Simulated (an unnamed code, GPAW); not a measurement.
**STM contrast on V2NO2 MXene bilayer, AA**

Aim: Tersoff-Hamann images of V2NO2 MXene bilayer, AA at several biases.

Main program and level: GPAW 26.7.0 and the unnamed code; unnamed-code plane waves; layer without images along its normal, relaxation of atoms and in-plane cell, with D3(BJ) dispersion, in the first sound run; inputs show where later runs differ.

## 1. Set-up

The cell holds 10 atoms: 4 O, 4 V and 2 N. Its edges and angles: a = 2.941 Å, b = 2.941 Å, c = 30.043 Å, α = 90.0°, β = 90.0°, γ = 120.0°. Regions: layer 1: V2NO2 MXene, 5 atoms (2 O, 2 V and 1 N); layer 2: V2NO2 MXene, 5 atoms (2 O, 2 V and 1 N). Vacuum lies along c.

## 2. Relaxation

The atoms are relaxed first, since the surface dipole, and with it the work function, follows the positions of the outer layers.

The input, input.yaml:

```yaml
crystal:
  lattice:
    - [2.940652, 0.0, 0.0]
    - [-1.470326, 2.5466793357, 0.0]
    - [0.0, 0.0, 30.0434617317]
  atoms:
    - { symbol: O, position: [0.3333333333, 0.6666666667, 0.2995660114] }
    - { symbol: V, position: [0.6666666667, 0.3333333333, 0.3370304857], spin: 2.0 }
    - { symbol: "N", position: [0.0, 0.0, 0.3756512992] }
    - { symbol: V, position: [0.3333333333, 0.6666666667, 0.4142721128], spin: 2.0 }
    - { symbol: O, position: [0.6666666667, 0.3333333333, 0.451736587] }
    - { symbol: O, position: [0.3333333333, 0.6666666667, 0.548263413] }
    - { symbol: V, position: [0.6666666667, 0.3333333333, 0.5857278872], spin: -2.0 }
    - { symbol: "N", position: [0.0, 0.0, 0.6243487008] }
    - { symbol: V, position: [0.3333333333, 0.6666666667, 0.6629695143], spin: -2.0 }
    - { symbol: O, position: [0.6666666667, 0.3333333333, 0.7004339886] }
  periodic: [true, true, false]
magnetization:
  spin_polarized: true
kpoints:
  mp_grid: { grid: [12, 12, 1] }
hamiltonian:
  xc: pbe
  dispersion: d3bj
scf:
  occupations: { method: fermi_dirac, width: 0.05 }
relax:
  f_tol: 0.01
  max_steps: 90
  cell: {}
```

The run is started by

```
> dft run input.yaml --threads 4 --pin off --max-ram 8192MiB --backend cpu --events-out ev --progress --plain --runs-dir out
```

Numbers of over 12 decimals in the logs are rounded to 6 here.

What it wrote:

```text
Warning: crystal.periodic: the lattice vector that does not repeat stood 0.000° off the slab's normal, 30.043 Å along it as the deck builds it. The run solves the slab on a vector along the normal, 47.887 Å long, with every atom where it was (on the deck's vector they left 18.00 Å outside them, and the widest stretch free of ions among them is 2.90 Å). A fractional position that the run reports is one of the run's ce [...]
crystal.periodic: the lattice vector that does not repeat stood 0.000° off the slab's normal, 30.043 Å along it as the deck builds it. The run solves the slab on a vector along the normal, 47.887 Å long, with every atom where it was (on the deck's vector they left 18.00 Å outside them, and the widest stretch free of ions among them is 2.90 Å). A fractional position that the run reports is one of the run's cell, which [...]
Engine: dft, aarch64-unknown-linux-gnu
Pseudopotentials: kind: paw
Pseudopotential: O, paw, valence charge 6, recommended cutoff 420 eV (normal), O.paw
Pseudopotential: V, paw, valence charge 13, recommended cutoff 420 eV (normal), V.paw
Pseudopotential: N, paw, valence charge 5, recommended cutoff 420 eV (normal), N.paw
Functional definition: PBE
  parameter kappa = 0.804
  parameter beta = 0.066725
  exchange = pbe_x(kappa = kappa, mu = beta*pi^2/3)
  correlation = pbe_c(beta = beta)
Crystal: 10 atoms, lattice volume = 358.620 Å³
Basis set: ecut = 420 eV, 6905 PW (Γ), exchange–correlation on 40×40×648 points (8 copies of the dense FFT grid, shifted against one another)
Bands: 57, of which v1, the nominal top of the filled ones, is band 43 counted from 1 (42 counted from 0)
Symmetry: 6 space group operations
Space group: P3m1 (ITA 156), of the structure as read, at distance tolerance 7.1e-5 Å
Magnetic group: BNS 164.87 (UNI 1317), of the structure as read, at distance tolerance 7.1e-5 Å
k-points: 19 of 144 (time reversal used)
Non-local potential: O, projectors of the file, l = 0: 2, l = 1: 2, l = 2: 1
Non-local potential: V, projectors of the file, l = 0: 3, l = 1: 2, l = 2: 3, l = 3: 1
Non-local potential: N, projectors of the file, l = 0: 2, l = 1: 2, l = 2: 1
PAW form: soft (Blöchl's): semilocal exchange-correlation on the pseudo side does not see the compensation charge
PAW one-centre angular grid: O, 110 points (default); XC on 64 Gauss nodes
PAW one-centre angular grid: V, 590 points (default); XC on 64 Gauss nodes
PAW one-centre angular grid: N, 110 points (default); XC on 64 Gauss nodes
Initial density: superposition of atomic densities (neutral atoms: chi_scale 0, normalization atom)
Starting moments: Σ|m| = 8 μB on 4 of 10 sites
Starting magnetic order: antiferromagnet; an inversion exchanges its spin sublattices: spin-degenerate at every k-point
Initial wavefunctions: pseudopotential atomic-orbital guess
Functional: x = pbe(κ = 0.804, μ = 0.219515), c = pbe(β = 0.066725)
SCF iter   1: F=—  HF=-14707.239053 eV  |F-HF|=—  |Δ(HF+E_count)|=         —  Δρ=6.00e-2 (↑6.00e-2 ↓6.00e-2)  dr2=4.82e1  dr2_m=2.16e0  M=-0.000 μB ∫|m|=4.945 μB  β_m=0.30  ethr=3.10e-3  ⟨swp⟩=12.3  Hψ=13440  notcnv=0  defer=6
Mixer restart at iter 1: flushing history
preconditioner: auto → LDOS  [metal: Δε(μ)=0.023 eV  Ē_g=10.620 eV  σ=0.050 eV  W_gap=0.11  n_scr=32 (ndim 8)  ℏωp=14.4 eV  f_vac=0.688  D(μ)=8.55/eV (n_scr^D=30)]
spin=Collinear: LDOS preconditioning applied to the charge; magnetization (m = ρ↑ − ρ↓) channel mixes plain (no charge-response kernel on spin).
SCF iter   2: F=—  HF=-14700.072358 eV  |F-HF|=—  |Δ(HF+E_count)|=    7.17e0  Δρ=3.80e-2 (↑3.80e-2 ↓3.80e-2)  dr2=1.98e1  dr2_m=9.88e-1  M=-0.003 μB ∫|m|=4.902 μB  β_m=0.54  ethr=3.10e-3  ⟨swp⟩=3.4  Hψ=4860  notcnv=0  defer=77
SCF iter   3: F=—  HF=-14695.740500 eV  |F-HF|=—  |Δ(HF+E_count)|=    4.33e0  Δρ=7.33e-3 (↑7.29e-3 ↓7.33e-3)  dr2=1.45e-1  dr2_m=8.18e-2  M=-0.003 μB ∫|m|=4.351 μB  β_m=0.59  ethr=3.10e-3  ⟨swp⟩=4.6  Hψ=5763  notcnv=0  defer=90
SCF iter   4: F=—  HF=-14696.444032 eV  |F-HF|=—  |Δ(HF+E_count)|=         —  Δρ=1.91e-2 (↑1.91e-2 ↓1.91e-2)  dr2=1.13e-1  dr2_m=1.17e0  M=-0.002 μB ∫|m|=2.083 μB  β_m=0.59  ethr=1.68e-4  ⟨swp⟩=4.1  Hψ=6470  notcnv=0  defer=90
Mixer restart at iter 4: flushing history
SCF iter   5: F=—  HF=-14696.347300 eV  |F-HF|=—  |Δ(HF+E_count)|=   9.67e-2  Δρ=1.20e-2 (↑1.20e-2 ↓1.20e-2)  dr2=1.26e-2  dr2_m=4.67e-1  M=0.000 μB ∫|m|=1.480 μB  β_m=0.80  ethr=1.32e-4  ⟨swp⟩=3.7  Hψ=4950  notcnv=0  defer=90
SCF iter   6: F=—  HF=-14696.322142 eV  |F-HF|=—  |Δ(HF+E_count)|=   2.52e-2  Δρ=2.16e-3 (↑2.10e-3 ↓2.16e-3)  dr2=8.08e-3  dr2_m=1.26e-2  M=0.002 μB ∫|m|=0.353 μB  β_m=0.78  ethr=1.47e-5  ⟨swp⟩=5.4  Hψ=7074  notcnv=0  defer=55
SCF iter   7: F=—  HF=-14696.321923 eV  |F-HF|=—  |Δ(HF+E_count)|=   2.18e-4  Δρ=7.77e-4 (↑7.77e-4 ↓7.40e-4)  dr2=7.36e-4  dr2_m=1.69e-3  M=0.001 μB ∫|m|=0.132 μB  β_m=0.89  ethr=9.40e-6  ⟨swp⟩=3.6  Hψ=5445  notcnv=0  defer=36
SCF iter   8: F=—  HF=-14696.322399 eV  |F-HF|=—  |Δ(HF+E_count)|=   4.76e-4  Δρ=1.61e-4 (↑1.61e-4 ↓1.41e-4)  dr2=1.36e-4  dr2_m=3.36e-5  M=0.000 μB ∫|m|=0.027 μB  β_m=0.87  ethr=8.56e-7  ⟨swp⟩=3.5  Hψ=5323  notcnv=0  defer=36
SCF iter   9: F=—  HF=-14696.322432 eV  |F-HF|=—  |Δ(HF+E_count)|=   3.31e-5  Δρ=1.49e-4 (↑1.42e-4 ↓1.49e-4)  dr2=1.47e-5  dr2_m=6.51e-5  M=0.000 μB ∫|m|=0.039 μB  β_m=0.93  ethr=1.58e-7  ⟨swp⟩=3.1  Hψ=4763  notcnv=0  defer=36
SCF iter  10: F=—  HF=-14696.322446 eV  |F-HF|=—  |Δ(HF+E_count)|=   1.38e-5  Δρ=1.89e-4 (↑1.89e-4 ↓1.89e-4)  dr2=5.16e-7  dr2_m=1.18e-4  M=0.000 μB ∫|m|=0.057 μB  β_m=0.93  ethr=1.71e-8  ⟨swp⟩=3.5  Hψ=4977  notcnv=0  defer=36
SCF iter  11: F=—  HF=-14696.322440 eV  |F-HF|=—  |Δ(HF+E_count)|=   5.81e-6  Δρ=1.78e-4 (↑1.78e-4 ↓1.78e-4)  dr2=4.71e-7  dr2_m=1.04e-4  M=0.000 μB ∫|m|=0.054 μB  β_m=0.97  ethr=5.99e-10  ⟨swp⟩=3.6  Hψ=5056  notcnv=0  defer=36
SCF iter  12: F=-14696.322538 eV  HF=-14696.322623 eV  |F-HF|=8.50e-5  |Δ(HF+E_count)|=   1.83e-4  Δρ=4.08e-4 (↑4.08e-4 ↓4.06e-4)  dr2=7.44e-6  dr2_m=5.42e-4  M=0.000 μB ∫|m|=0.124 μB  β_m=0.97  ethr=5.48e-10  ⟨swp⟩=5.5  Hψ=6948  notcnv=0  defer=36
SCF iter  13: F=-14696.323294 eV  HF=-14696.323791 eV  |F-HF|=4.96e-4  |Δ(HF+E_count)|=   1.17e-3  Δρ=1.01e-3 (↑1.01e-3 ↓1.01e-3)  dr2=6.46e-6  dr2_m=3.36e-3  M=0.000 μB ∫|m|=0.314 μB  β_m=0.62  ethr=5.48e-10  ⟨swp⟩=6.1  Hψ=8121  notcnv=0  defer=36
SCF iter  14: F=-14696.325953 eV  HF=-14696.328300 eV  |F-HF|=2.35e-3  |Δ(HF+E_count)|=   4.51e-3  Δρ=2.02e-3 (↑2.02e-3 ↓2.01e-3)  dr2=4.26e-4  dr2_m=1.33e-2  M=0.000 μB ∫|m|=0.671 μB  β_m=0.52  ethr=5.48e-10  ⟨swp⟩=6.9  Hψ=9339  notcnv=0  defer=36
[...]
relax step   7: F+E_penalty+E_count = -14697.27035588 eV  Δ(F+E_penalty+E_count) = +6.355e-7 eV  max|allowed force component| = 7.190e-3 eV/Å  Δτ_max = 0.0018 Å  P = +0.008 N/m  Ω = 348.442 Å³  energy of the carried Pulay correction = +1.290e-2 eV  fix = [c, alpha, beta]  reactions: c +0.000 N/m  (6 SCF iters, dr2 threshold 3.37e-8 eV, accepted)
[...]
relax step   8: F+E_penalty+E_count = -14697.25956350 eV  Δ(F+E_penalty+E_count) = +1.079e-2 eV  max|allowed force component| = 7.208e-3 eV/Å  Δτ_max = 0.0000 Å  P = -0.308 N/m  Ω = 348.442 Å³  fix = [c, alpha, beta]  reactions: c -0.000 N/m  stress off target by 3.08e-1 N/m on what of the cell is left free  SCF on the basis re-selected at this cell (its energy is not comparable with the rows above)  (9 SCF iters)
[...]
relax step   9: F+E_penalty+E_count = -14697.26009324 eV  Δ(F+E_penalty+E_count) = -5.297e-4 eV  max|allowed force component| = 8.327e-4 eV/Å  Δτ_max = 0.0017 Å  P = -0.015 N/m  Ω = 348.090 Å³  energy of the carried Pulay correction = +4.459e-4 eV  fix = [c, alpha, beta]  reactions: c -0.000 N/m  (7 SCF iters, dr2 threshold 4.88e-8 eV, accepted)
iter 1 solved again at ethr=4.66e-8 eV; its pass at ethr=3.10e-3 eV (dr2=4.01e-5 eV) is discarded
SCF iter   1: F=—  HF=-14697.259438 eV  |F-HF|=—  |Δ(HF+E_count)|=         —  Δρ=2.35e-6 (↑2.33e-6 ↓2.35e-6)  dr2=1.98e-8  dr2_m=2.65e-9  M=0.000 μB ∫|m|=3.978 μB  β_m=0.65  ethr=4.66e-8  ⟨swp⟩=7.2  Hψ=24446  notcnv=0
preconditioner: auto → LDOS  [metal: Δε(μ)=0.027 eV  Ē_g=9.128 eV  σ=0.050 eV  W_gap=0.13  n_scr=28 (ndim 8)  ℏωp=14.6 eV  f_vac=0.714  D(μ)=7.50/eV (n_scr^D=30)]
spin=Collinear: LDOS preconditioning applied to the charge; magnetization (m = ρ↑ − ρ↓) channel mixes plain (no charge-response kernel on spin).
SCF iter   2: F=—  HF=-14697.259691 eV  |F-HF|=—  |Δ(HF+E_count)|=   2.53e-4  Δρ=1.05e-6 (↑1.05e-6 ↓1.02e-6)  dr2=7.04e-9  dr2_m=5.24e-11  M=-0.000 μB ∫|m|=3.978 μB  β_m=0.48  ethr=2.30e-11  ⟨swp⟩=6.7  Hψ=8701  notcnv=0
SCF iter   3: F=—  HF=-14697.259691 eV  |F-HF|=—  |Δ(HF+E_count)|=   1.43e-8  Δρ=5.59e-7 (↑5.59e-7 ↓5.48e-7)  dr2=9.48e-10  dr2_m=2.13e-10  M=0.000 μB ∫|m|=3.978 μB  β_m=0.61  ethr=8.19e-12  ⟨swp⟩=3.2  Hψ=4406  notcnv=0
SCF iter   4: F=—  HF=-14697.259691 eV  |F-HF|=—  |Δ(HF+E_count)|=   2.79e-8  Δρ=2.17e-7 (↑2.15e-7 ↓2.17e-7)  dr2=8.14e-11  dr2_m=9.77e-11  M=-0.000 μB ∫|m|=3.978 μB  β_m=0.81  ethr=1.10e-12  ⟨swp⟩=3.5  Hψ=4654  notcnv=0
SCF iter   5: F=—  HF=-14697.259691 eV  |F-HF|=—  |Δ(HF+E_count)|=   5.14e-9  Δρ=6.78e-8 (↑6.78e-8 ↓6.32e-8)  dr2=2.39e-11  dr2_m=6.10e-12  M=-0.000 μB ∫|m|=3.978 μB  β_m=0.73  ethr=1.00e-12  ⟨swp⟩=3.0  Hψ=3571  notcnv=0
SCF iter   6: F=—  HF=-14697.259691 eV  |F-HF|=—  |Δ(HF+E_count)|=  2.42e-10  Δρ=2.68e-8 (↑2.68e-8 ↓2.58e-8)  dr2=3.36e-12  dr2_m=1.09e-12  M=-0.000 μB ∫|m|=3.978 μB  β_m=0.86  ethr=1.00e-12  ⟨swp⟩=1.9  Hψ=2631  notcnv=0
SCF iter   7: F=-14697.259691 eV  HF=-14697.259691 eV  |F-HF|=1.75e-10  |Δ(HF+E_count)|=  1.35e-10  Δρ=1.23e-8 (↑1.12e-8 ↓1.23e-8)  dr2=1.86e-12  dr2_m=2.89e-13  M=-0.000 μB ∫|m|=3.978 μB  ethr=1.00e-12  ⟨swp⟩=8.4  Hψ=13758  notcnv=0
the starting moments were not kept: 2 of 4 ended reversed and 2 kept their direction, counting a site from 0.1 of the cell's largest site moment. The largest reversed, site 3 (counted from 0, in the order of the report's site_moments_mub), started with +2.0 μB and closes at -7.2e-1 μB in its sphere.
SCF 10 converged in 7 iterations: F = -14697.259691 eV  dr2 = 1.86e-12
relax step  10: F+E_penalty+E_count = -14697.25969122 eV  Δ(F+E_penalty+E_count) = +4.020e-4 eV  max|allowed force component| = 8.555e-4 eV/Å  Δτ_max = 0.0000 Å  P = -0.022 N/m  Ω = 348.090 Å³  fix = [c, alpha, beta]  reactions: c -0.000 N/m  stress off target by 2.17e-2 N/m on what of the cell is left free  SCF on the basis re-selected at this cell (its energy is not comparable with the rows above)  (7 SCF iters)
basis re-selected at this cell: Δ(F+E_penalty+E_count) = +4.020e-4 eV, ΔP = -0.006 N/m vs the last step (what re-selecting the basis moved, of the pressure what is left beyond the Pulay correction that the steps carried, after the strain that the cell walked since its last selection, with what the two solves' SCF thresholds leave and, on support functions, any second-order correction that the steps lacked; it is no m [...]
SCF converged after 7 iterations
Magnetization: -0.0000 μB (43.0000 up, 43.0000 down)
Absolute magnetization: 3.9777 μB (∫|ρ↑−ρ↓|, with the PAW one-centre terms)
Spin contamination: 1.3432 ħ² per cell (⟨S²⟩ above its minimum at these occupations)
Per-site moments (μB) at R_I (Å): [(0.010020, 0.798209), (0.726182, 0.798209), (0.000157797, 0.847708), (-0.724439, 0.796492), (-0.00846376, 0.796492), (0.00846376, 0.796492), (0.724437, 0.796492), (-0.00015779, 0.847708), (-0.726180, 0.798209), (-0.010020, 0.798209)]
Free energy (F): -14697.259691 eV
Harris-Foulkes:  -14697.259691 eV  (|F-HF|=1.75e-10)
Internal energy: -14697.198792 eV  (E = F + TS)
E sigma→0 (E₀):  -14697.229242 eV
Entropy (-TS):   -0.060899 eV (-6.090 meV/atom)
Fermi energy:    -6.109800 eV
--- Per-component energies (eV) ---
  E_band       = -2403.513245
  E_kinetic    = 2311.128281
  E_local      = -713741.771750  (includes V_loc(G=0)·N_el)
  E_nonlocal   = 90.976577
  E_hartree    = 355545.623852
  E_xc         = -939.533397
  E_vxc        = -1194.306467  (∫ρ·V_xc dr)
  E_paw        = -5331.194491  (= ΣΔE_a)
  E_vpaw       = -960.799020  (= ΣTr[D̂ρ^β])
  E_aug_tail   = 0.011074  (compensation charges beyond the density's cutoff)
  E_ewald      = 347370.229459
  E_disp       = -2.668396  (pairwise vdW)
  E_smearing   = -0.060899  (= −TS)
  E_closure    = 0.000000  (closes the sum)
  Σ components = -14697.259691   (vs F -14697.259691, Δ=0.00e0)
--- Forces (eV/Å), atoms counted from 1 ---
  atom   1  O      0.00000000     0.00000000    -0.00032514
  atom   2  V      0.00000000     0.00000000    -0.00084778
  atom   3  N      0.00000000    -0.00000000    -0.00009250
  atom   4  V      0.00000000    -0.00000000     0.00039588
  atom   5  O      0.00000000    -0.00000000    -0.00022565
  atom   6  O      0.00000000     0.00000000     0.00022749
  atom   7  V      0.00000000     0.00000000    -0.00040305
  atom   8  N     -0.00000000     0.00000000     0.00009539
  atom   9  V     -0.00000000    -0.00000000     0.00085549
  atom  10  O      0.00000000    -0.00000000     0.00032000
  max |Σ_I F_I| component: 1.35e-7 eV/Å
--- 2D stress c σ (N/m, compression-positive) ---
       -0.021724       0.000000      -0.000000
        0.000000      -0.021724       0.000000
       -0.000000       0.000000      -0.000000
  P = ½ c Tr σ = -0.0217 N/m
--- Relaxed structure (8 steps of the walk, 8 accepted, 2 SCFs on fresh bases) ---
  F+E_penalty+E_count = -14697.25969122 eV   max|allowed force component| = 8.555e-4 eV/Å   (the final SCF, on the basis selected at the relaxed cell)
  cell:  # Å, volume = 348.0905 Å³
    - [2.897159, 0.0, 0]
    - [-1.448579, 2.509013, 0]
    - [0, 0, 47.886923]
  atoms:
    - { symbol: O, position: [0.333333, 0.666667, 0.197598] }
    - { symbol: V, position: [0.666667, 0.333333, 0.217915] }
    - { symbol: N, position: [8.640709551477138e-18, 0, 0.242846] }
    - { symbol: V, position: [0.333333, 0.666667, 0.267799] }
    - { symbol: O, position: [0.666667, 0.333333, 0.287942] }
    - { symbol: O, position: [0.333333, 0.666667, 0.339441] }
    - { symbol: V, position: [0.666667, 0.333333, 0.359585] }
    - { symbol: N, position: [-8.640713230791231e-18, 0, 0.384537] }
    - { symbol: V, position: [0.333333, 0.666667, 0.409469] }
    - { symbol: O, position: [0.666667, 0.333333, 0.429786] }
```

The job ended after 5.4 min (4 threads of Arm Neoverse V1, shared host; peak memory 1.1 GiB).

Relaxation path:

| step | energy less that of the first step (eV) | largest force component (eV/Å) | volume (Å³) |
| --- | --- | --- | --- |
| 1 | 0.0000 | 2.1686 | 358.62 |
| 2 | -0.7112 | 0.9591 | 353.03 |
| 3 | -0.8872 | 0.1701 | 342.27 |
| 4 | -0.9055 | 0.2025 | 345.62 |
| 5 | -0.9110 | 0.1675 | 347.72 |
| 6 | -0.9143 | 0.0232 | 348.39 |
| 7 | -0.9143 | 0.0072 | 348.44 |
| 8* | -0.9035 | 0.0072 | 348.44 |
| 9 | -0.9041 | 0.0008 | 348.09 |
| 10* | -0.9036 | 0.0009 | 348.09 |

Relaxation steps marked * repeat the geometry before them on a plane-wave basis chosen anew for their cell, so energy and pressure can jump there.

The run keeps the 6 symmetry operations that it works with, so distortions that break them were not tested.

| cell as run | before | after | change |
| --- | --- | --- | --- |
| a (Å) | 2.941 | 2.897 | -1.5 % |
| b (Å) | 2.941 | 2.897 | -1.5 % |

The atoms that moved most (Å, along periodic axes as changes of fractional coordinates times the final cell, across vacuum about the mean position):

| atom | dx | dy | dz | length |
| --- | --- | --- | --- | --- |
| O10 | 0.000 | 0.000 | -0.462 | 0.462 |
| O1 | 0.000 | 0.000 | 0.462 | 0.462 |
| V4 | 0.000 | 0.000 | 0.378 | 0.378 |
| V7 | 0.000 | 0.000 | -0.378 | 0.378 |
| N8 | 0.000 | 0.000 | -0.343 | 0.343 |
| N3 | 0.000 | 0.000 | 0.343 | 0.343 |
| V9 | 0.000 | 0.000 | -0.310 | 0.310 |
| V2 | 0.000 | 0.000 | 0.310 | 0.310 |

The relaxed structure:

```cif
data_structure
_symmetry_space_group_name_H-M 'P 1'
_symmetry_Int_Tables_number 1
_cell_length_a 2.8972
_cell_length_b 2.8972
_cell_length_c 47.8869
_cell_angle_alpha 90.000
_cell_angle_beta 90.000
_cell_angle_gamma 120.000
_cell_volume 348.09
loop_
_atom_site_label
_atom_site_type_symbol
_atom_site_fract_x
_atom_site_fract_y
_atom_site_fract_z
_atom_site_occupancy
O1 O 0.33333 0.66667 0.19760 1
V2 V 0.66667 0.33333 0.21791 1
N3 N 0.00000 0.00000 0.24285 1
V4 V 0.33333 0.66667 0.26780 1
O5 O 0.66667 0.33333 0.28794 1
O6 O 0.33333 0.66667 0.33944 1
V7 V 0.66667 0.33333 0.35958 1
N8 N 0.00000 0.00000 0.38454 1
V9 V 0.33333 0.66667 0.40947 1
O10 O 0.66667 0.33333 0.42979 1
```

This step gave:

- free energy: -14697.2597 eV
- smearing term TS: 0.06090 eV
- absolute magnetization: 3.978 μB
- symmetry operations: 6

Site moment by atom:

| atom | site moment (μB) |
| --- | --- |
| O1 | 0.010 |
| V2 | 0.726 |
| N3 | 0.000 |
| V4 | -0.724 |
| O5 | -0.008 |
| O6 | 0.008 |
| V7 | 0.724 |
| N8 | 0.000 |
| V9 | -0.726 |
| O10 | -0.010 |

The relaxation lowered the energy of the cell by 0.904 eV.

(Part 1 of 4 ends here.)

[Logs are printed without paths, hosts, clocks, repeated set-up lines and the standing remarks that a program may print on its own settings, such as how far it seeks lower states.]

[Hosts, paths, dates, database ids (printed as entryN), source tags and the programs' standing remarks are cut or masked in the printed files.]
